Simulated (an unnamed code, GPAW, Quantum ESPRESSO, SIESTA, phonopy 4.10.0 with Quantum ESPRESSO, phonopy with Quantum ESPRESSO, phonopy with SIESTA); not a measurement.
## Ba3Nb (Pm-3m): modes at Γ in several programs

Aim: the zone-centre modes of Ba3Nb (Pm-3m) from the forces on displaced atoms, in more than one program.

Calculated with Quantum ESPRESSO 7.5; DFT LDA, scalar-relativistic, plane waves, JTH PAW pseudopotentials (first level).

The structure was built from a prototype and need not be the compound's stable phase.

## Step 1: The structure

It takes space group Pm-3m (No. 221, cubic). Conventional cell: a = 5.836 Å, b = 5.836 Å, c = 5.836 Å, α = 90.00°, β = 90.00°, γ = 90.00°. Nearest to Nb lie 12 Ba at 4.13 Å. Nearest to Ba lie 8 Ba at 4.13 Å and 4 Nb at 4.13 Å. Farther neighbours are not listed.

## Step 2: A first look

A cheap run with smearing and empty bands tells whether the crystal has a gap, which sets the smearing width and the k meshes later on.

This step: DFT LDA, scalar-relativistic, plane waves, PAW; PAW set soft_1 (unnamed code).

input.yaml

```yaml
crystal:
  lattice:
    - [5.83553296, 0.0, 0.0]
    - [0.0, 5.83553296, 0.0]
    - [0.0, 0.0, 5.83553296]
  atoms:
    - { symbol: Nb, position: [0.0, 0.0, 0.0] }
    - { symbol: Ba, position: [0.0, 0.5, 0.5] }
    - { symbol: Ba, position: [0.5, 0.0, 0.5] }
    - { symbol: Ba, position: [0.5, 0.5, 0.0] }
kpoints:
  mp_grid: { grid: [4, 4, 4] }
hamiltonian:
  xc: lda
  pseudopotentials: { kind: paw, paw: { folder: soft_1 }, xc_functional: pbe }
scf:
  occupations: { method: gaussian, width: 0.1 }
output:
  forces: true
  stress: true
  eigenvalues: true
```

Command:

```
> dft run input.yaml --threads 4 --pin off --max-ram 9216MiB --backend cpu --events-out ev --progress --plain --runs-dir out
```

Numbers of over 12 decimals in the logs are rounded to 6 here.

What it wrote:

```text
Engine: dft, aarch64-unknown-linux-gnu
Pseudopotentials: kind: paw
Pseudopotential: Nb, paw, valence charge 13, recommended cutoff 420 eV (normal), soft_1/Nb.paw
Pseudopotential: Ba, paw, valence charge 10, recommended cutoff 420 eV (normal), soft_1/Ba.paw
Functional definition: SPW92
  exchange = slater_x
  correlation = pw_c
Crystal: 4 atoms, lattice volume = 198.720 Å³
Basis set: ecut = 420 eV, 3887 PW (Γ)
Bands: 26, of which v1, the nominal top of the filled ones, is band 22 counted from 1 (21 counted from 0)
Symmetry: 48 space group operations
Space group: Pm-3m (ITA 221), of the structure as read, at distance tolerance 5.8e-5 Å
k-points: 10 of 64
Non-local potential: Nb, projectors of the file, l = 0: 3, l = 1: 2, l = 2: 2, l = 3: 1
Non-local potential: Ba, projectors of the file, l = 0: 3, l = 1: 2, l = 2: 2, l = 3: 2
[...]
E_smearing   = -0.072962  (= −TS)
  E_closure    = 0.000000  (closes the sum)
  Σ components = -21777.246122   (vs F -21777.246122, Δ=0.00e0)
--- Forces (eV/Å), atoms counted from 1 ---
  atom   1  Nb    -0.00000000    -0.00000000    -0.00000000
  atom   2  Ba     0.00000000     0.00000000    -0.00000000
  atom   3  Ba    -0.00000000    -0.00000000     0.00000000
  atom   4  Ba    -0.00000000     0.00000000    -0.00000000
  max |Σ_I F_I| component: 5.52e-30 eV/Å
--- Stress (GPa, compression-positive) ---
       -4.256345      -0.000000       0.000000
        0.000000      -4.256345      -0.000000
        0.000000      -0.000000      -4.256345
  P = ⅓ Tr σ = -4.2563 GPa (-42.563 kbar)
--- Band table (eV; the first three rows and the last of 10) ---
  k-point 0: bands = [... 18 lower, 5.8266, 5.8266, 6.2173, 6.2173, 6.2173, 8.0098, 8.0098, 8.0098]
  k-point 1: bands = [... 18 lower, 5.9913, 6.0984, 6.3631, 6.4522, 6.4522, 7.7482, 7.7587, 7.9596]
  k-point 2: bands = [... 18 lower, 6.4250, 6.4924, 6.5830, 6.8879, 6.8879, 7.0788, 7.4161, 7.4532]
  k-point 9: bands = [... 18 lower, 5.7764, 5.7764, 7.0845, 7.0845, 7.6826, 7.6826, 7.6826, 8.0619]
[key lines of the parts left out:]
SCF converged after 13 iterations
Free energy (F): -21777.246122 eV
Fermi energy:    6.753178 eV
```

It took 1.4 s on 4 threads of Arm Neoverse V2, shared host; peak memory 0.47 GiB.

Numbers from this step:

| Property | Result |
| --- | --- |
| pressure | -4.256 GPa |
| volume per atom | 49.68 Å³ |
| gap on the k-mesh | 0 eV |

No gap opens on this mesh, so smearing is kept; the start stands at -4.3 GPa.

## Step 3: The level's own cell, Quantum ESPRESSO LDA

A level has its own equilibrium cell, which is sought here; levels that aren't relaxed below take the first one's cell. Plane waves with JTH PAW potentials: the basis doesn't move with the atoms and converges with the cutoff.

This step: DFT LDA, scalar-relativistic, plane waves, JTH PAW pseudopotentials (Quantum ESPRESSO 7.5).

relax.py

```python
import os
import numpy as np
from ase.io import read, write
from ase.calculators.espresso import Espresso, EspressoProfile
from ase.constraints import FixSymmetry
from ase.optimize import BFGS
from ase.filters import FrechetCellFilter

def calculator(label):
    return Espresso(profile=EspressoProfile(command='mpirun -n 4 pw.x -nk 4', pseudo_dir=os.path.abspath('pseudo')), directory=label,
                    pseudopotentials={'Nb': 'Nb.upf', 'Ba': 'Ba.upf'}, kpts=(8, 8, 8),
                    input_data=dict(ecutwfc=54.0, ecutrho=270.0, occupations='smearing', smearing='fd', degauss=0.00735, conv_thr=1e-10,
                                    mixing_beta=0.7, electron_maxstep=200, tprnfor=True, tstress=True, disk_io='none'))

atoms = read('POSCAR')
atoms.set_constraint(FixSymmetry(atoms, symprec=1e-3))
atoms.calc = calculator('relax')
opt = BFGS(FrechetCellFilter(atoms), trajectory='relax.traj')
if not opt.run(fmax=0.002, steps=80):
    raise RuntimeError('relaxation not converged')
print('cell', atoms.cell.cellpar().round(4), 'volume per atom', round(atoms.get_volume() / len(atoms), 4))
```

POSCAR

```
Nb Ba
 1.0000000000000000
     5.8355329600000001    0.0000000000000000    0.0000000000000000
     0.0000000000000000    5.8355329600000001    0.0000000000000000
     0.0000000000000000    0.0000000000000000    5.8355329600000001
 Nb  Ba 
   1   3
Direct
  0.0000000000000000  0.0000000000000000  0.0000000000000000
  0.0000000000000000  0.5000000000000000  0.5000000000000000
  0.5000000000000000  0.0000000000000000  0.5000000000000000
  0.5000000000000000  0.5000000000000000  0.0000000000000000
```

Command:

```
> python relax.py
```

What it wrote:

```text
[clock times left out]
Step          Energy          fmax
BFGS:    0   -21721.863914        1.232811
BFGS:    1   -21721.927996        1.196423
BFGS:    2   -21722.508611        0.723412
BFGS:    3   -21722.768780        0.126057
BFGS:    4   -21722.775457        0.018125
BFGS:    5   -21722.775628        0.000324
cell [ 5.2087  5.2087  5.2087 90.     90.     90.    ] volume per atom 35.3295
```

Step by step:

```
step  energy less that of the first step (eV)  volume (Å³)
   1                                   0.0000       198.72
   2                                  -0.0641       196.11
   3                                  -0.6447       168.80
   4                                  -0.9049       145.28
   5                                  -0.9115       140.76
   6                                  -0.9117       141.32
```

```
conventional cell, symmetrised  before  after   change
                         a (Å)   5.836  5.209  -10.7 %
                         b (Å)   5.836  5.209  -10.7 %
                         c (Å)   5.836  5.209  -10.7 %
              volume (Å³/atom)   49.68  35.33  -28.9 %
```

Final coordinates:

```
CELL_PARAMETERS angstrom
5.20874 0.00000 0.00000
0.00000 5.20874 0.00000
0.00000 0.00000 5.20874
ATOMIC_POSITIONS crystal
Nb 0.00000 0.00000 0.00000
Ba 0.00000 0.50000 0.50000
Ba 0.50000 0.00000 0.50000
Ba 0.50000 0.50000 0.00000
```

Numbers from this step:

```
volume per atom : 35.33 Å³
```

The cutoff is raised for this step, since the stress converges more slowly than the forces and a low one would shrink the cell.

## Step 4: Displaced cells, Quantum ESPRESSO LDA (own cell)

At the zone centre all cells move alike, so single atoms of the unit cell are moved, by 0.02 Å along the few directions that symmetry leaves unlike.

forces.py

```python
import os
import numpy as np
from ase.io import read, write
from ase.calculators.espresso import Espresso, EspressoProfile
from glob import glob

def calculator(label):
    return Espresso(profile=EspressoProfile(command='mpirun -n 4 pw.x -nk 4', pseudo_dir=os.path.abspath('pseudo')), directory=label,
                    pseudopotentials={'Nb': 'Nb.upf', 'Ba': 'Ba.upf'}, kpts=(8, 8, 8),
                    input_data=dict(ecutwfc=40.0, ecutrho=200.0, occupations='smearing', smearing='fd', degauss=0.00735, conv_thr=1e-10,
                                    mixing_beta=0.7, electron_maxstep=200, tprnfor=True, tstress=False, disk_io='none'))

forces = []
for name in sorted(glob('POSCAR-*')):
    atoms = read(name, format='vasp')
    atoms.calc = calculator(name.replace('POSCAR', 'disp'))
    forces.append(atoms.get_forces())
    print(name, 'energy', round(atoms.get_potential_energy(), 6), 'eV  largest force', round(float(abs(forces[-1]).max()), 5), 'eV/A', flush=True)
np.save('forces.npy', np.array(forces))
```

POSCAR

```
Nb Ba
 1.0000000000000000
     5.2087394999999983    0.0000000000000000    0.0000000000000000
     0.0000000000000000    5.2087394999999983    0.0000000000000000
     0.0000000000000000    0.0000000000000000    5.2087394999999983
 Nb  Ba 
   1   3
Direct
  0.0000000000000000  0.0000000000000000  0.0000000000000000
  0.0000000000000000  0.5000000000000000  0.5000000000000000
  0.5000000000000000  0.0000000000000000  0.5000000000000000
  0.5000000000000000  0.5000000000000000  0.0000000000000000
```

displace.py

```python
import phonopy
from phonopy.interface.calculator import read_crystal_structure, write_supercells_with_displacements

cell, info = read_crystal_structure('POSCAR', interface_mode='vasp')
ph = phonopy.Phonopy(cell, supercell_matrix=[1, 1, 1], primitive_matrix='P')
ph.generate_displacements(distance=0.02)
write_supercells_with_displacements('vasp', ph.supercell, ph.supercells_with_displacements)
ph.save('phonopy_disp.yaml')
print(len(ph.supercells_with_displacements), 'displaced supercells of', len(ph.supercell), 'atoms')
```

Command:

```
> python displace.py
> python forces.py
```

What it wrote:

```text
POSCAR-001 energy -21722.755604 eV  largest force 0.04013 eV/A
POSCAR-002 energy -21722.75558 eV  largest force 0.03949 eV/A
```

The largest force component is 0.040 eV/Å. The forces are taken at 40 Ry, well under the cutoff of the relaxation, so they carry a larger basis error.

## Step 5: Force constants by phonopy, Quantum ESPRESSO LDA (own cell)

Forces over shifts give the constants, symmetry fills in the rest, and the drift of the forces is removed so that the acoustic modes vanish at Γ.

phonons.py

```python
import numpy as np
import phonopy

ph = phonopy.load('phonopy_disp.yaml', produce_fc=False, is_nac=False)
f = np.load('forces.npy')
ph.forces = f - f.mean(axis=1, keepdims=True)
ph.produce_force_constants()
ph.symmetrize_force_constants()
ph.run_qpoints([[0, 0, 0]])
print('THz', np.round(ph.qpoints.frequencies[0], 3))
ph.set_irreps([0, 0, 0], degeneracy_tolerance=0.05)
ph.show_irreps()
```

Command:

```
> python phonons.py
```

What it wrote:

```text
THz [-0.    -0.     0.     1.337  1.337  1.337  2.486  2.486  2.486  2.736
  2.736  2.736]

-------------------------------
  Irreducible representations
-------------------------------
q-point: [0. 0. 0.]
Point group: m-3m
Point group at q-point: m-3m

Original rotation matrices:

     1         2         3         4         5         6
 --------  --------  --------  --------  --------  --------
  1  0  0  -1  0  0   0 -1  0   0  1  0  -1  0  0   1  0  0
  0  1  0   0 -1  0   1  0  0  -1  0  0   0 -1  0   0  1  0
  0  0  1   0  0 -1   0  0  1   0  0 -1   0  0  1   0  0 -1

     7         8         9        10        11        12
 --------  --------  --------  --------  --------  --------
  0  1  0   0 -1  0   1  0  0  -1  0  0   0 -1  0   0  1  0
 -1  0  0   1  0  0   0 -1  0   0  1  0  -1  0  0   1  0  0
  0  0  1   0  0 -1   0  0 -1   0  0  1   0  0 -1   0  0  1

    13        14        15        16        17        18
 --------  --------  --------  --------  --------  --------
 -1  0  0   1  0  0   0  1  0   0 -1  0   0  0  1   0  0 -1
  0  1  0   0 -1  0   1  0  0  -1  0  0   1  0  0  -1  0  0
  0  0 -1   0  0  1   0  0 -1   0  0  1   0  1  0   0 -1  0

    19        20        21        22        23        24
 --------  --------  --------  --------  --------  --------
  0  0  1   0  0 -1   0  0  1   0  0 -1   0  0  1   0  0 -1
  0 -1  0   0  1  0  -1  0  0   1  0  0   0  1  0   0 -1  0
  1  0  0  -1  0  0   0 -1  0   0  1  0  -1  0  0   1  0  0

    25        26        27        28        29        30
 --------  --------  --------  --------  --------  --------
  0  0 -1   0  0  1   0  0 -1   0  0  1   0  0 -1   0  0  1
  1  0  0  -1  0  0   0 -1  0   0  1  0  -1  0  0   1  0  0
  0 -1  0   0  1  0  -1  0  0   1  0  0   0  1  0   0 -1  0

    31        32        33        34        35        36
 --------  --------  --------  --------  --------  --------
  0  0 -1   0  0  1   0  1  0   0 -1  0   1  0  0  -1  0  0
[...]
37        38        39        40        41        42
 --------  --------  --------  --------  --------  --------
[...]
43        44        45        46        47        48
 --------  --------  --------  --------  --------  --------
[...]
Transformation matrix:

 1.000  0.000  0.000
 0.000  1.000  0.000
 0.000  0.000  1.000

Rotation matrices after transformation matrix:

     E         i        C4        S4       C4^2       sgh
 --------  --------  --------  --------  --------  --------
[...]
C4        S4       C4^2       sgh       C2        sgd
 --------  --------  --------  --------  --------  --------
[...]
C4^2       sgh       C2        sgd       C3        S6
 --------  --------  --------  --------  --------  --------
[...]
C2        sgd       C3        S6        C4        S4
 --------  --------  --------  --------  --------  --------
[...]
C3        S6        C2        sgd       C3        S6
 --------  --------  --------  --------  --------  --------
[...]
C4        S4        C3        S6        C4        S4
 --------  --------  --------  --------  --------  --------
[...]
0  1  0   0 -1  0   0  0  1   0  0 -1   0  0  1   0  0 -1
  1  0  0  -1  0  0   1  0  0  -1  0  0   0 -1  0   0  1  0

    C3        S6        C2        sgd       C3        S6
 --------  --------  --------  --------  --------  --------
  0 -1  0   0  1  0  -1  0  0   1  0  0   0 -1  0   0  1  0
  0  0  1   0  0 -1   0  0  1   0  0 -1   0  0 -1   0  0  1
 -1  0  0   1  0  0   0  1  0   0 -1  0   1  0  0  -1  0  0

    C2        sgd       C3        S6        C4        S4
 --------  --------  --------  --------  --------  --------
 -1  0  0   1  0  0   0  1  0   0 -1  0   1  0  0  -1  0  0
  0  0 -1   0  0  1   0  0 -1   0  0  1   0  0 -1   0  0  1
  0 -1  0   0  1  0  -1  0  0   1  0  0   0  1  0   0 -1  0

Character table:

  1 (  -0.000): T1u
    ( 3,   0.0) ( 3, 180.0) ( 1,   0.0) ( 1, 180.0) ( 1, 180.0) ( 1,   0.0)
    ( 1,   0.0) ( 1, 180.0) ( 1, 180.0) ( 1,   0.0) ( 1, 180.0) ( 1,   0.0)
    ( 1, 180.0) ( 1,   0.0) ( 1, 180.0) ( 1,   0.0) ( 0,   0.0) ( 0,   0.0)
    ( 1, 180.0) ( 1,   0.0) ( 0,   0.0) ( 0,   0.0) ( 1,   0.0) ( 1, 180.0)
    ( 0,   0.0) ( 0,   0.0) ( 1, 180.0) ( 1,   0.0) ( 0,   0.0) ( 0,   0.0)
    ( 1,   0.0) ( 1, 180.0) ( 0,   0.0) ( 0,   0.0) ( 1,   0.0) ( 1, 180.0)
    ( 0,   0.0) ( 0,   0.0) ( 1, 180.0) ( 1,   0.0) ( 0,   0.0) ( 0,   0.0)
    ( 1, 180.0) ( 1,   0.0) ( 0,   0.0) ( 0,   0.0) ( 1,   0.0) ( 1, 180.0)

  4 (   1.337): T2u
    ( 3,   0.0) ( 3, 180.0) ( 1, 180.0) ( 1,   0.0) ( 1, 180.0) ( 1,   0.0)
    ( 1, 180.0) ( 1,   0.0) ( 1, 180.0) ( 1,   0.0) ( 1,   0.0) ( 1, 180.0)
    ( 1, 180.0) ( 1,   0.0) ( 1,   0.0) ( 1, 180.0) ( 0,   0.0) ( 0,   0.0)
    ( 1,   0.0) ( 1, 180.0) ( 0,   0.0) ( 0,   0.0) ( 1, 180.0) ( 1,   0.0)
    ( 0,   0.0) ( 0,   0.0) ( 1,   0.0) ( 1, 180.0) ( 0,   0.0) ( 0,   0.0)
    ( 1, 180.0) ( 1,   0.0) ( 0,   0.0) ( 0,   0.0) ( 1, 180.0) ( 1,   0.0)
    ( 0,   0.0) ( 0,   0.0) ( 1,   0.0) ( 1, 180.0) ( 0,   0.0) ( 0,   0.0)
    ( 1,   0.0) ( 1, 180.0) ( 0,   0.0) ( 0,   0.0) ( 1, 180.0) ( 1,   0.0)

  7 (   2.486): T1u
[...]
10 (   2.736): T1u
    ( 3,   0.0) ( 3, 180.0) ( 1,   0.0) ( 1, 180.0) ( 1, 180.0) ( 1,   0.0)
    ( 1,   0.0) ( 1, 180.0) ( 1, 180.0) ( 1,   0.0) ( 1, 180.0) ( 1,   0.0)
    ( 1, 180.0) ( 1,   0.0) ( 1, 180.0) ( 1,   0.0) ( 0,   0.0) ( 0,   0.0)
    ( 1, 180.0) ( 1,   0.0) ( 0,   0.0) ( 0,   0.0) ( 1,   0.0) ( 1, 180.0)
    ( 0,   0.0) ( 0,   0.0) ( 1, 180.0) ( 1,   0.0) ( 0,   0.0) ( 0,   0.0)
    ( 1,   0.0) ( 1, 180.0) ( 0,   0.0) ( 0,   0.0) ( 1,   0.0) ( 1, 180.0)
    ( 0,   0.0) ( 0,   0.0) ( 1, 180.0) ( 1,   0.0) ( 0,   0.0) ( 0,   0.0)
    ( 1, 180.0) ( 1,   0.0) ( 0,   0.0) ( 0,   0.0) ( 1,   0.0) ( 1, 180.0)
```

Numbers from this step:

```yaml
highest_optical_zone_centre_mode_no_lo_to_term: 91.25 cm⁻¹
lowest_optical_zone_centre_mode: 44.6 cm⁻¹
```

No LO-TO term; unit eigenvectors of the mass-weighted matrix. The modes at Γ (shares of kinetic energy by element, %):

```
mode  frequency (cm⁻¹)  symmetry  Nb %  Ba %
   1               0.0       T1u    18    82
   2               0.0       T1u    18    82
   3               0.0       T1u    18    82
   4              44.6       T2u     0   100
   5              44.6       T2u     0   100
   6              44.6       T2u     0   100
   7              82.9       T1u    63    37
   8              82.9       T1u    63    37
   9              82.9       T1u    63    37
  10              91.2       T1u    18    82
  11              91.2       T1u    18    82
  12              91.2       T1u    18    82
```

Displacements in mode 5 (44.6 cm⁻¹), the largest set to 1:
```
Nb1  0.00  0.00  0.00
Ba2  0.00  0.00 -1.00
Ba3  0.29  0.00  1.00
Ba4 -0.29  0.00  0.00
```

Displacements in mode 11 (91.2 cm⁻¹), the largest set to 1:
```
Nb1  0.00  0.25  0.86
Ba2  0.00 -0.23 -0.79
Ba3  0.00  0.29 -0.79
Ba4  0.00 -0.23  1.00
```

The lowest optical mode at Γ lies at 45 cm⁻¹.

## Step 6: Relaxing the cell, SIESTA LDA TZP

A level has its own equilibrium cell, which is sought here; levels that aren't relaxed below take the first one's cell. Strictly confined atomic orbitals (TZP) keep the basis small; forces then carry an error of the basis and a ripple from the real-space grid.

This step: DFT LDA, numerical atomic orbitals (TZP), PseudoDojo norm-conserving pseudopotentials converted to PSML (SIESTA 5.4.2).

relax.py

```python
import os
import numpy as np
from ase.io import read, write
from ase.units import Rydberg
from ase.calculators.siesta import Siesta
from ase.calculators.siesta.parameters import Species
from ase.constraints import FixSymmetry
from ase.optimize import BFGS
from ase.filters import FrechetCellFilter

def calculator(label):
    return Siesta(label='siesta', directory=label, command='mpirun -n 4 siesta < PREFIX.fdf > PREFIX.out', xc='PW92', basis_set='TZP',
                  energy_shift=0.002 * Rydberg, mesh_cutoff=800 * Rydberg, spin='non-polarized', pseudo_path=os.path.abspath('pseudo'), symlink_pseudos=True,
                  species=[Species(symbol=e, basis_set='TZP', pseudopotential=e + '.psml') for e in ['Nb', 'Ba']],
                  fdf_arguments={'kgrid.MonkhorstPack': ['8 0 0 0.0', '0 8 0 0.0', '0 0 8 0.0'], 'SCF.DM.Tolerance': 1e-6, 'MaxSCFIterations': 200, 'SCF.MustConverge': True,
                                 'ElectronicTemperature': '0.1 eV', 'SCF.Mixer.Weight': 0.2, 'SCF.Mixer.History': 8, 'Diag.ParallelOverK': True,
                                 'Grid.CellSampling': ['0.5 0.5 0.0', '0.5 0.0 0.5', '0.0 0.5 0.5']})

atoms = read('POSCAR')
atoms.set_constraint(FixSymmetry(atoms, symprec=1e-3))
atoms.calc = calculator('relax')
opt = BFGS(FrechetCellFilter(atoms), trajectory='relax.traj')
if not opt.run(fmax=0.002, steps=80):
    raise RuntimeError('relaxation not converged')
print('cell', atoms.cell.cellpar().round(4), 'volume per atom', round(atoms.get_volume() / len(atoms), 4))
```

POSCAR is that of step 4.

Command:

```
> python relax.py
```

What it wrote:

```text

```

The run was cut off at its time limit.

The time allotted to this level ran out, so this level gives no phonons.

(Part 1 of 2 ends here.)

[Host names and launcher messages were left out of these logs when they were recorded.]

[Logs are printed without paths, hosts, clocks, repeated set-up lines and the standing remarks that a program may print on its own settings, such as how far it seeks lower states.]

[Hosts, paths, dates, database ids (printed as entryN), source tags and the programs' standing remarks are cut or masked in the printed files.]
